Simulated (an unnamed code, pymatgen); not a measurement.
**Simulating diffraction from AlB₄W₃**

Aim: the powder lines of AlB4W3, from the structure by a short script. A made-up structure: cell and coordinates come from a PBE relaxation of a made-up starting structure.

Library: pymatgen 2026.9.24; kinematic powder neutron diffraction, constant wavelength, bound coherent scattering lengths of natural elements, Lorentz factor 1/(sin² θ cos θ), nuclear scattering alone.

## Run 1: neutrons of λ = 2.52 Å (absorption by B left out)

File run.py:

```python
from pymatgen.analysis.diffraction.neutron import NDCalculator
from pymatgen.core import Lattice, Structure

s = Structure.from_spacegroup(
    "Pmmm", Lattice.orthorhombic(3.08626, 3.18407, 8.40008),
    ["W", "W", "Al", "B", "B"],
    [[0.5, 0, 0],
     [0, 0, 0.69681],
     [0.5, 0.5, 0.5],
     [0, 0.5, 0.89328],
     [0.5, 0.5, 0.77769]], tol=1e-3)
print(s.composition.formula, "|", len(s), "sites | density %.3f g/cm^3" % s.density)
calc = NDCalculator(wavelength=2.52, debye_waller_factors={"W": 0.24, "Al": 0.53, "B": 0.67})
pat = calc.get_pattern(s, two_theta_range=(0, 150))
from math import pi
print("  2theta        Q        d        I  hkl")
for tt, d, i, hkls in zip(pat.x, pat.d_hkls, pat.y, pat.hkls):
    if i >= 1:
        print(f"{tt:8.3f} {2 * pi / d:8.4f} {d:8.4f} {i:8.2f}  " + " ".join("(" + " ".join(map(str, h["hkl"])) + ")x%d" % h["multiplicity"] for h in hkls))
```

```console
$ python run.py
```

```text
Al1 B4 W3 | 8 sites | density 12.507 g/cm^3
  2theta        Q        d        I  hkl
  17.254   0.7480   8.4001    57.17  (0 0 1)x2
  34.915   1.4960   4.2000     9.88  (0 0 2)x2
  46.622   1.9733   3.1841    12.11  (0 1 0)x2
  50.073   2.1103   2.9774     5.39  (0 1 1)x4
  60.879   2.5264   2.4870     2.26  (1 0 2)x4
  69.301   2.8353   2.2161     9.14  (1 1 0)x4
  72.034   2.9323   2.1428    80.32  (1 1 1)x8
  73.631   2.9882   2.1027    83.73  (0 1 3)x4
  73.739   2.9920   2.1000     5.20  (0 0 4)x2
  74.832   3.0299   2.0737     6.76  (1 0 3)x4
  80.011   3.2057   1.9600   100.00  (1 1 2)x8
  91.901   3.5841   1.7531     2.51  (0 1 4)x4
  93.058   3.6189   1.7362    51.22  (1 0 4)x4
  97.180   3.7400   1.6800     5.04  (0 0 5)x2
 104.641   3.9466   1.5920    66.59  (0 2 0)x2
 107.323   4.0169   1.5642     5.83  (0 2 1)x4
 109.476   4.0717   1.5431    65.82  (2 0 0)x2
 111.502   4.1220   1.5243    55.75  (1 1 4)x8
 112.236   4.1398   1.5177     5.79  (2 0 1)x4
 115.642   4.2207   1.4887     3.98  (0 2 2)x4
 117.280   4.2582   1.4756    75.43  (1 0 5)x4
 120.891   4.3378   1.4485     4.04  (2 0 2)x4
 130.286   4.5247   1.3886     7.67  (2 1 0)x4
 133.757   4.5861   1.3700     4.34  (2 1 1)x8
 140.005   4.6860   1.3408     3.88  (1 2 2)x8
```

Run time: 1.3 s on 4 threads of Arm Neoverse V2, on a shared host, peak memory 0.2 GiB.

25 lines are printed; the strongest is 112 at 80.01° (d = 1.960 Å).

**Reading.** The cell of run 1 is orthorhombic, Pmmm. In the true structure no condition holds for general hkl: the lattice is primitive. The space group sets no further condition on zones or rows. Absences alone leave P222, P2mm, Pm2m, Pmm2 and Pmmm; intensities must choose among them. The listed lines don't settle it: they also obey conditions that the true group lacks (for one, h00: h=2n), since the lines that break them are weak, overlapped or out of range. Groups such as P2_122, each with conditions of its own, can't be excluded from this list.

[Logs are printed without paths, hosts, clocks, repeated set-up lines and the standing remarks that a program may print on its own settings, such as how far it seeks lower states.]

[A formula made up here can match a known compound.]
